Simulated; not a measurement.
# A frame of amorphous polyethylene (as short chains C12H26) from 300 K (76 atoms): where an added charge goes, part 3 of 4

Aim: add and remove one electron in a frame of amorphous polyethylene (as short chains C12H26) from 300 K (76 atoms), with atoms held and relaxed, and read trapping energy and localisation.

Kohn-Sham DFT, RPBE+D3(BJ), PAW (set soft_2), plane waves.

The cell: 24 C and 52 H. The network of contacts between molecules at the start is that of the classical potential that made the cell. Sampling is at Γ alone, for a cell whose shortest periodic width is 9 Å.

So far. Step 3 (Relaxation): The relaxation converged after 14 steps, 3.29 eV below its start, with a largest force component of 0.014 eV/Å. Step 5 (An extra electron, atoms held): An extra electron, atoms held: the energy stands 3.97 eV above that of the reference, with a moment of 0.98 μB.

### Step 6. An extra electron, atoms relaxed

The atoms now respond to the charge; the energy gained comes from screening by the atoms, from trapping if the charge localises, and from any strain left in the reference.

File input.yaml:

```yaml
crystal:
  lattice:
    - [8.88329, 0.0, 0.0]
    - [0.0, 8.88329, 0.0]
    - [0.0, 0.0, 8.88329]
  atoms:
    [... the 76 atom lines of step 4 ...]
total_charge: -1
kpoints:
  mp_grid: { grid: [1, 1, 1] }
hamiltonian:
  xc: rpbe
  dispersion: d3bj
scf:
  occupations: { method: fermi_dirac, width: 0.01 }
  lower_state_search: "off"
output:
  forces: true
magnetization:
  spin_polarized: true
  initial_magnetization: 1
relax:
  f_tol: 0.05
  max_steps: 90
```

On the command line:

```
$ dft run input.yaml --threads 4 --pin off --max-ram 12288MiB --backend cpu --events-out ev --progress --plain --runs-dir out
```

Numbers of over 12 decimals in the logs are rounded to 6 here.

Log:

```text
[...]
Crystal: 76 atoms, lattice volume = 701.006 Å³
Basis set: ecut = 420 eV, 13613 PW (Γ), exchange–correlation on 120×120×120 points (8 copies of the dense FFT grid, shifted against one another)
Bands: 151, of which v1, the nominal top of the filled ones, is band 75 counted from 1 (74 counted from 0)
Symmetry: 1 space group operations
[...]
k-points: 1
[...]
Starting moments: Σ|m| = 1 μB on 76 of 76 sites
[...]
SCF iter   1: F=—  HF=-6937.578473 eV  |F-HF|=—  |Δ(HF+E_count)|=         —  Δρ=5.63e-2 (↑5.54e-2 ↓5.63e-2)  dr2=1.00e2  dr2_m=6.49e-3  M=0.639 μB ∫|m|=0.652 μB  β_m=0.30  ethr=3.10e-3  ⟨swp⟩=6.0  Hψ=1426  notcnv=0  defer=22
[...]
SCF iter   3: F=—  HF=-6905.937581 eV  |F-HF|=—  |Δ(HF+E_count)|=    1.04e1  Δρ=1.36e-2 (↑1.29e-2 ↓1.36e-2)  dr2=2.89e0  dr2_m=3.95e-3  M=0.962 μB ∫|m|=0.976 μB  β_m=0.30  ethr=3.10e-3  ⟨swp⟩=4.0  Hψ=381  notcnv=0  defer=142
[...]
SCF iter   7: F=—  HF=-6905.528074 eV  |F-HF|=—  |Δ(HF+E_count)|=   2.23e-2  Δρ=5.68e-4 (↑5.68e-4 ↓3.25e-4)  dr2=4.75e-3  dr2_m=9.17e-4  M=0.999 μB ∫|m|=1.020 μB  β_m=0.30  ethr=1.76e-5  ⟨swp⟩=4.0  Hψ=296  notcnv=0  defer=142
[...]
SCF iter   9: F=—  HF=-6905.533802 eV  |F-HF|=—  |Δ(HF+E_count)|=   1.40e-3  Δρ=5.37e-4 (↑5.37e-4 ↓1.92e-4)  dr2=1.03e-2  dr2_m=6.25e-4  M=0.999 μB ∫|m|=1.022 μB  β_m=0.09  ethr=3.19e-6  ⟨swp⟩=2.5  Hψ=177  notcnv=0  defer=142
[...]
SCF iter  18: F=-6905.540533 eV  HF=-6905.540534 eV  |F-HF|=1.76e-6  |Δ(HF+E_count)|=   5.73e-6  Δρ=7.89e-6 (↑7.89e-6 ↓3.13e-6)  dr2=3.37e-6  dr2_m=1.06e-7  M=0.979 μB ∫|m|=1.004 μB  β_m=0.93  ethr=3.44e-8  ⟨swp⟩=2.0  Hψ=730  notcnv=0
SCF iter  19: F=-6905.540534 eV  HF=-6905.540535 eV  |F-HF|=2.93e-7  |Δ(HF+E_count)|=   1.36e-7  Δρ=1.53e-6 (↑1.53e-6 ↓1.25e-6)  dr2=1.66e-7  dr2_m=2.81e-9  M=0.978 μB ∫|m|=1.004 μB  ethr=2.26e-9  ⟨swp⟩=1.0  Hψ=593  notcnv=0
SCF 1 converged in 19 iterations: F = -6905.540534 eV  dr2 = 1.66e-7
[...]
relax step   1: F+E_penalty+E_count = -6905.54053432 eV  Δ(F+E_penalty+E_count) = +0.000e0 eV  max|allowed force component| = 2.097e-1 eV/Å  Δτ_max = 0.0000 Å  (19 SCF iters, dr2 threshold 6.25e-5 eV, accepted)
[... from here on, the SCF cycles and remarks between the steps are left out ...]
relax step   2: F+E_penalty+E_count = -6905.59701627 eV  Δ(F+E_penalty+E_count) = -5.648e-2 eV  max|allowed force component| = 8.747e-2 eV/Å  Δτ_max = 0.1956 Å  (14 SCF iters, dr2 threshold 2.75e-6 eV, accepted)
relax step   3: F+E_penalty+E_count = -6905.62981977 eV  Δ(F+E_penalty+E_count) = -3.280e-2 eV  max|allowed force component| = 1.817e-1 eV/Å  Δτ_max = 0.1952 Å  (11 SCF iters, accepted)
relax step   4: F+E_penalty+E_count = -6905.64713559 eV  Δ(F+E_penalty+E_count) = -1.732e-2 eV  max|allowed force component| = 1.898e-1 eV/Å  Δτ_max = 0.1098 Å  (8 SCF iters, dr2 threshold 5.74e-6 eV, accepted)
relax step   5: F+E_penalty+E_count = -6905.66254327 eV  Δ(F+E_penalty+E_count) = -1.541e-2 eV  max|allowed force component| = 1.521e-1 eV/Å  Δτ_max = 0.1311 Å  (7 SCF iters, dr2 threshold 3.60e-5 eV, accepted)
relax step   6: F+E_penalty+E_count = -6905.67186454 eV  Δ(F+E_penalty+E_count) = -9.321e-3 eV  max|allowed force component| = 1.012e-1 eV/Å  Δτ_max = 0.1296 Å  (7 SCF iters, dr2 threshold 1.49e-5 eV, accepted)
relax step   7: F+E_penalty+E_count = -6905.67681454 eV  Δ(F+E_penalty+E_count) = -4.950e-3 eV  max|allowed force component| = 5.610e-2 eV/Å  Δτ_max = 0.1353 Å  (8 SCF iters, dr2 threshold 4.54e-6 eV, accepted)
relax step   8: F+E_penalty+E_count = -6905.67944541 eV  Δ(F+E_penalty+E_count) = -2.631e-3 eV  max|allowed force component| = 4.123e-2 eV/Å  Δτ_max = 0.1149 Å  (10 SCF iters, accepted)
relax step   9: F+E_penalty+E_count = -6905.68119543 eV  Δ(F+E_penalty+E_count) = -1.750e-3 eV  max|allowed force component| = 3.441e-2 eV/Å  Δτ_max = 0.1191 Å  (10 SCF iters, accepted)
relax step  10: F+E_penalty+E_count = -6905.68233388 eV  Δ(F+E_penalty+E_count) = -1.138e-3 eV  max|allowed force component| = 3.183e-2 eV/Å  Δτ_max = 0.0908 Å  (11 SCF iters, accepted)
relax step  11: F+E_penalty+E_count = -6905.68313813 eV  Δ(F+E_penalty+E_count) = -8.042e-4 eV  max|allowed force component| = 2.370e-2 eV/Å  Δτ_max = 0.0700 Å  (11 SCF iters, accepted)
SCF converged after 11 iterations
Magnetization: 0.9961 μB (74.9980 up, 74.0020 down)
Absolute magnetization: 1.0152 μB (∫|ρ↑−ρ↓|, with the PAW one-centre terms)
[...]
Per-site moments (μB) at R_I (Å): [(0.00343022, 0.452807), (0.000563739, 0.453828), (0.00337338, 0.453283), (0.000887249, 0.453845), (0.00271907, 0.453054), [...]
Free energy (F): -6905.683138 eV
[...]
Internal energy: -6905.682853 eV  (E = F + TS)
E sigma→0 (E₀):  -6905.682996 eV
Entropy (-TS):   -0.000285 eV (-0.004 meV/atom)
Fermi energy:    3.587370 eV
[...]
Σ components = -6905.683138   (vs F -6905.683138, Δ=0.00e0)
--- Forces (eV/Å), atoms counted from 1 ---
  atom   1  C      0.00237573    -0.00092404    -0.00230050
  atom   2  C      0.00074786     0.00154945     0.00084411
  atom   3  C      0.00146317    -0.00225031    -0.00227573
  atom   4  C     -0.00000177     0.00127209     0.00177038
[...]
atom  76  H     -0.00100491    -0.00194149     0.00064720
  max |Σ_I F_I| component: 8.24e-6 eV/Å
--- Relaxed structure (11 steps of the walk, 11 accepted, 0 SCFs on fresh bases) ---
  F+E_penalty+E_count = -6905.68313813 eV   max|allowed force component| = 2.370e-2 eV/Å
  atoms:
    - { symbol: C, position: [0.646240, 0.825977, 0.600428] }
    - { symbol: C, position: [0.618177, 0.969279, 0.691841] }
    - { symbol: C, position: [0.588098, 0.936182, 0.858054] }
    - { symbol: C, position: [0.553244, 0.076086, 0.952572] }
[...]
- { symbol: H, position: [-0.030429, 1.010295, 0.200073] }
```

Elapsed: 68 s, on 4 threads of Intel Xeon at 2.80GHz (Skylake/Cascade Lake), shared host; peak memory 0.97 GiB; 4.1 min of CPU time.

The relaxation converged after 11 steps, 0.143 eV below its start, with a largest force component of 0.024 eV/Å.

An extra electron, atoms relaxed: the energy stands 3.82 eV above that of the reference, with a moment of 1.00 μB.

### Step 7. An extra electron, levels at the relaxed geometry

A single point at the new geometry gives levels and spin density.

File input.yaml:

```yaml
crystal:
  lattice:
    - [8.88329, 0.0, 0.0]
    - [0.0, 8.88329, 0.0]
    - [0.0, 0.0, 8.88329]
  atoms:
    - { symbol: C, position: [0.64624, 0.82598, 0.60043] }
    - { symbol: C, position: [0.61818, 0.96928, 0.69184] }
    - { symbol: C, position: [0.5881, 0.93618, 0.85805] }
    - { symbol: C, position: [0.55324, 0.07609, 0.95257] }
    - { symbol: C, position: [0.54009, 0.03755, 0.12002] }
    - { symbol: C, position: [0.49339, 0.16817, 0.22263] }
    [... 64 atom lines left out ...]
    - { symbol: H, position: [0.01544, 0.88216, 0.93976] }
    - { symbol: H, position: [0.22073, 0.0236, 0.06019] }
    - { symbol: H, position: [0.16244, 0.19233, 0.97657] }
    - { symbol: H, position: [0.92183, 0.18742, 0.1197] }
    - { symbol: H, position: [0.07517, 0.17479, 0.24665] }
    - { symbol: H, position: [0.96957, 0.0103, 0.20007] }
total_charge: -1
kpoints:
  mp_grid: { grid: [1, 1, 1] }
hamiltonian:
  xc: rpbe
  dispersion: d3bj
scf:
  occupations: { method: fermi_dirac, width: 0.01 }
  lower_state_search: "off"
output:
  forces: true
  stress: true
  populations: true
  dos:
    method: { smearing: { sigma: 0.1 } }
    de: 0.1
    projected: { site_lists: { C: [C], H: [H] } }
  eigenvalues: true
  write_density: true
  write_potential: true
  volumetric_format: npy
magnetization:
  spin_polarized: true
  initial_magnetization: 1
```

Log:

```text
[...]
Crystal: 76 atoms, lattice volume = 701.006 Å³
Basis set: ecut = 420 eV, 13613 PW (Γ), exchange–correlation on 120×120×120 points (8 copies of the dense FFT grid, shifted against one another)
Bands: 151, of which v1, the nominal top of the filled ones, is band 75 counted from 1 (74 counted from 0)
Symmetry: 1 space group operations
[...]
k-points: 1
[...]
Starting moments: Σ|m| = 1 μB on 76 of 76 sites
[...]
SCF iter   1: F=—  HF=-6937.330716 eV  |F-HF|=—  |Δ(HF+E_count)|=         —  Δρ=5.64e-2 (↑5.54e-2 ↓5.64e-2)  dr2=1.00e2  dr2_m=6.54e-3  M=0.626 μB ∫|m|=0.638 μB  β_m=0.30  ethr=3.10e-3  ⟨swp⟩=6.0  Hψ=1434  notcnv=0  defer=20
[...]
SCF iter  17: F=-6905.683138 eV  HF=-6905.683138 eV  |F-HF|=1.38e-8  |Δ(HF+E_count)|=   1.99e-8  Δρ=2.00e-7 (↑2.00e-7 ↓1.70e-7)  dr2=7.30e-10  dr2_m=1.21e-10  M=0.996 μB ∫|m|=1.015 μB  ethr=2.23e-12  ⟨swp⟩=6.0  Hψ=1422  notcnv=0
SCF 1 converged in 17 iterations: F = -6905.683138 eV  dr2 = 7.30e-10
[...]
SCF converged after 17 iterations
Magnetization: 0.9960 μB (74.9980 up, 74.0020 down)
Absolute magnetization: 1.0152 μB (∫|ρ↑−ρ↓|, with the PAW one-centre terms)
[...]
Per-site moments (μB) at R_I (Å): [(0.00343019, 0.452791), (0.000563476, 0.453812), (0.00337372, 0.453281), (0.000887202, 0.453814), (0.0027193, 0.453057), [...]
Free energy (F): -6905.683138 eV
[...]
Internal energy: -6905.682850 eV  (E = F + TS)
E sigma→0 (E₀):  -6905.682994 eV
Entropy (-TS):   -0.000288 eV (-0.004 meV/atom)
Fermi energy:    3.587253 eV
[...]
--- Forces (eV/Å), atoms counted from 1 ---
  atom   1  C      0.00509563    -0.00194673    -0.00270404
  atom   2  C     -0.00118347     0.00159568     0.00092780
  atom   3  C      0.00085109    -0.00101158    -0.00049340
  atom   4  C      0.00338138    -0.00061918     0.00284210
  atom   5  C      0.00098307    -0.00234236    -0.00301012
  atom   6  C      0.00332251     0.00391038     0.00214485
  atom   7  C     -0.00522735     0.00158709     0.00305469
  atom   8  C      0.00812746    -0.00831638     0.00795345
  atom   9  C      0.00712003     0.00262240    -0.00911217
  atom  10  C      0.00855652    -0.01350189     0.01589564
  atom  11  C     -0.02045955     0.01984564     0.00350016
  atom  12  C      0.00762725    -0.00546211    -0.02287628
  atom  13  H     -0.00177250    -0.00114242    -0.00077126
  atom  14  H     -0.00191606     0.00112356    -0.00013678
[...]
atom  75  H     -0.00101675    -0.00040950    -0.00104832
  atom  76  H     -0.00142856    -0.00271597     0.00109188
  max |Σ_I F_I| component: 1.38e-5 eV/Å
--- Stress (GPa, compression-positive) ---
       -0.198825      -0.035621       0.057212
       -0.035620      -0.178400      -0.039241
        0.057212      -0.039240      -0.139104
  P = ⅓ Tr σ = -0.1721 GPa (-1.721 kbar)
--- Band table (eV) ---
[...]
--- Löwdin populations: 76 sites ---
  site symbol       q [e]    m [muB]
     0      C      4.4561     0.0159
     1      C      4.2513     0.0022
     2      C      4.2656     0.0116
[...]
75      H      0.8389     0.0236
  spilling = 0.015048 (of n_electrons = 149.000000)
```

Run time: 13 s. Hardware: 4 threads; peak memory 0.98 GiB; 46 s of CPU time.

An extra electron, levels at the relaxed geometry: the energy stands 3.82 eV above that of the reference, with a moment of 1.00 μB.

The levels nearest the highest filled one (over half full), pooled over k-points and spins:

```
level less the highest filled one (eV)  occupation
                                 -6.24           1
                                 -6.03           1
                                 -6.02           1
                                     0       0.998
                                 0.124       0.002
                                 0.687           0
                                 0.694           0
                                 0.924           0
```

Spin density in the ac plane at fractional y = 0.363, with atoms of C and H within 0.2 Å of it.

Ten even steps from '_' (-0.04 × 1e-2 e/Å³) to '@' (1.77 × 1e-2 e/Å³), each cell a mean:
```
..__________________________........::::::::::....
..__________....______________....................
____________..________________............________
________________________________........__________
____________________________________________::--..
..________________________________________--%%@@==
..________________________________________--####--
__________________________________________......__
__________________________________________________
____________________________________________..::..
__________________________________________..::--..
________________________________....______....____
__________________________________________..______
__________________________________________________
____________________________..::..__________..____
____________________________::--..________________
__________________________________________________
__________________________________________......__
______________________________....______..........
____________________________..--..______..........
..____________________________..______......::....
..__________________________________......::::::..
..__________________________............::::::::..
..__________________________..........::::::::::..
```
Columns run along a (8.9 Å), rows up along c (8.9 Å). Atoms in or near the plane, at fractional coordinates: C at (0.68, 0.47), C at (0.93, 0.72), H at (0.56, 0.10), H at (0.88, 0.33), H at (0.07, 0.53), H at (0.39, 0.69), H at (0.35, 0.97).

### Step 8. Neutral at the geometry of the electron

The neutral cell at the new geometry gives the energy of that geometry without the charge.

File input.yaml:

```yaml
crystal:
  lattice:
    - [8.88329, 0.0, 0.0]
    - [0.0, 8.88329, 0.0]
    - [0.0, 0.0, 8.88329]
  atoms:
    [... the 76 atom lines of step 7 ...]
kpoints:
  mp_grid: { grid: [1, 1, 1] }
hamiltonian:
  xc: rpbe
  dispersion: d3bj
scf:
  occupations: { method: fixed }
output:
  forces: true
  stress: true
  populations: true
  dos:
    method: { smearing: { sigma: 0.1 } }
    de: 0.1
    projected: { site_lists: { C: [C], H: [H] } }
  eigenvalues: true
```

Log:

```text
[...]
Crystal: 76 atoms, lattice volume = 701.006 Å³
Basis set: ecut = 420 eV, 13613 PW (Γ), exchange–correlation on 120×120×120 points (8 copies of the dense FFT grid, shifted against one another)
Bands: 150, of which v1, the nominal top of the filled ones, is band 74 counted from 1 (73 counted from 0)
Symmetry: 1 space group operations
[...]
k-points: 1
[...]
SCF iter   1: F=—  HF=-6909.347850 eV  |F-HF|=—  |Δ(HF+E_count)|=         —  Δρ=6.10e-3  dr2=1.83e-1  ethr=1.77e-3  ⟨swp⟩=4.0  Hψ=517  notcnv=0  defer=73
[...]
SCF iter   7: F=—  HF=-6909.364291 eV  |F-HF|=—  |Δ(HF+E_count)|=   5.97e-6  Δρ=3.69e-6  dr2=1.41e-7  ethr=1.33e-9  ⟨swp⟩=2.0  Hψ=157  notcnv=0  defer=74
SCF iter   8: F=-6909.364291 eV  HF=-6909.364291 eV  |F-HF|=3.04e-8  |Δ(HF+E_count)|=   2.24e-7  Δρ=1.44e-6  dr2=1.83e-8  ethr=6.76e-11  ⟨swp⟩=17.0  Hψ=1111  notcnv=0
SCF 1 converged in 8 iterations: F = -6909.364291 eV  dr2 = 1.83e-8
[...]
SCF converged after 8 iterations
Free energy (F): -6909.364291 eV
[...]
Internal energy: -6909.364291 eV  (E = F + TS)
E sigma→0 (E₀):  -6909.364291 eV
Fermi energy:    -2.370395 eV
[...]
Σ components = -6909.364291   (vs F -6909.364291, Δ=0.00e0)
--- Forces (eV/Å), atoms counted from 1 ---
  atom   1  C      0.02649067    -0.05772801    -0.04570539
  atom   2  C      0.05356034     0.04223334    -0.02801024
  atom   3  C      0.00075976    -0.04011360    -0.04329081
  atom   4  C      0.04838494     0.01246034     0.02625132
[...]
atom  76  H      0.03081377     0.09443867     0.01242553
  max |Σ_I F_I| component: 2.92e-5 eV/Å
--- Stress (GPa, compression-positive) ---
        0.062275       0.021768       0.042439
        0.021768       0.031463       0.163305
        0.042439       0.163306       0.149363
  P = ⅓ Tr σ = 0.0810 GPa (0.810 kbar)
--- Band table (eV) ---
[...]
--- Löwdin populations: 76 sites ---
  site symbol       q [e]
     0      C      4.4394
     1      C      4.2448
     2      C      4.2529
[...]
75      H      0.8262
  spilling = 0.012230 (of n_electrons = 148.000000)
```

Wall time 4.9 s (4 threads); peak memory 0.7 GiB.

Neutral at the geometry of the electron: the energy stands 0.143 eV above that of the reference.

[end of part 3 of 4]

[Logs are printed without paths, hosts, clocks, repeated set-up lines and the standing remarks that a program may print on its own settings, such as how far it seeks lower states.]

[Hosts, paths, dates, database ids (printed as entryN), source tags and the programs' standing remarks are cut or masked in the printed files.]
